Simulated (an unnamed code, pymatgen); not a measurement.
## What does Ba₂Mo look like in a diffractometer?

```
sample
1.0
    7.7120764900     0.0000000000     0.0000000000
    0.0000000000     7.7120764900     0.0000000000
    0.0000000000     0.0000000000     7.7120764900
Ba Mo
8 4
Direct
0.25000000 0.75000000 0.75000000
0.25000000 0.25000000 0.75000000
0.25000000 0.25000000 0.25000000
0.25000000 0.75000000 0.25000000
0.75000000 0.75000000 0.25000000
0.75000000 0.25000000 0.25000000
0.75000000 0.25000000 0.75000000
0.75000000 0.75000000 0.75000000
0.00000000 0.00000000 0.00000000
0.00000000 0.50000000 0.50000000
0.50000000 0.00000000 0.50000000
0.50000000 0.50000000 0.00000000
```

A made-up structure: cell and coordinates come from a PBE relaxation of a made-up starting structure.

Predict the lines for Co Kα1 X-rays, λ = 1.78896 Å, 0° to 115° (lines of intensity 0.5 or more), with no thermal factor.

```tsv
2θ (°)	d (Å)	I	hkl
23.178	4.4526	18.0	111
26.826	3.8560	25.9	200
38.301	2.7266	100.0	220
45.247	2.3253	9.2	311
47.379	2.2263	7.7	222
55.283	1.9280	17.4	400
60.738	1.7693	3.8	331
62.490	1.7245	10.3	420
69.250	1.5742	36.1	422
74.123	1.4842	2.9	511, 333
82.007	1.3633	11.8	440
86.656	1.3036	3.0	531
88.199	1.2853	5.6	442, 600
94.370	1.2194	18.5	620
99.027	1.1761	1.2	533
100.592	1.1626	3.8	622
106.943	1.1131	5.7	444
111.848	1.0799	2.5	711, 551
113.519	1.0695	3.8	640
```

The strongest lines are 220 at 38.30°, 422 at 69.25° and 200 at 26.83°. These are simulated lines (pymatgen; kinematic powder X-ray diffraction, neutral independent atoms without anomalous dispersion, Lorentz-polarisation factor of an unpolarised beam without monochromator).

Intensity goes as |F|² × multiplicity × Lorentz-polarisation factor, with F = Σ f exp(−B s²) × Σ exp 2πi(hx + ky + lz) over the elements, s = sin θ/λ (f in electrons):

| hkl | s (Å⁻¹) | Ba: f·T × phase sum | Mo: f·T × phase sum | abs F | m | LP | I |
| --- | --- | --- | --- | --- | --- | --- | --- |
| 220 | 0.183 | 45.64 × (8.00) | 34.11 × (4.00) | 501.6 | 12 | 15.9 | 100.0 |
| 200 | 0.130 | 49.21 × (-8.00) | 37.04 × (4.00) | 245.5 | 6 | 34.3 | 25.9 |
| 331 | 0.283 | 39.52 × (0.00) | 29.08 × (4.00) | 116.3 | 24 | 5.6 | 3.8 |

For 220, |F| is 100 % of what all atoms in phase would give; for 331 it is 27 %.

Predict the lines for neutrons of λ = 2.0775 Å, 0° to 80° (lines of intensity 0.1 or more), with no thermal factor.

| 2θ (°) | d (Å) | I | hkl |
| --- | --- | --- | --- |
| 26.982 | 4.4526 | 26.8 | 111 |
| 31.255 | 3.8560 | 4.0 | 200 |
| 44.787 | 2.7266 | 100.0 | 220 |
| 53.067 | 2.3253 | 23.9 | 311 |
| 55.626 | 2.2263 | 1.9 | 222 |
| 65.199 | 1.9280 | 27.4 | 400 |
| 71.904 | 1.7693 | 15.3 | 331 |
| 74.078 | 1.7245 | 3.8 | 420 |

The strongest lines are 220 at 44.79°, 400 at 65.20° and 111 at 26.98°. Calculated with pymatgen: kinematic powder neutron diffraction, constant wavelength, bound coherent scattering lengths of natural elements, Lorentz factor 1/(sin² θ cos θ), nuclear scattering alone.

Scattering powers: Ba Z = 56, b = 5.07 fm and Mo Z = 42, b = 6.715 fm.

What the underlying runs cost (Ba2Mo), all on 4 threads of Arm Neoverse V1, shared host:

| program | run | level | atoms | k-mesh | cutoff | wall time |
| --- | --- | --- | --- | --- | --- | --- |
| pymatgen | X-ray powder pattern | – | – | – | – | 1.8 s |
| pymatgen | neutron powder pattern | – | – | – | – | 1.6 s |
| unnamed code | cell relaxation | PBE | 3 | 6×6×6 | 420 eV | 4.4 s |

[Logs are printed without paths, hosts, clocks, repeated set-up lines and the standing remarks that a program may print on its own settings, such as how far it seeks lower states.]

[A formula made up here can match a known compound.]
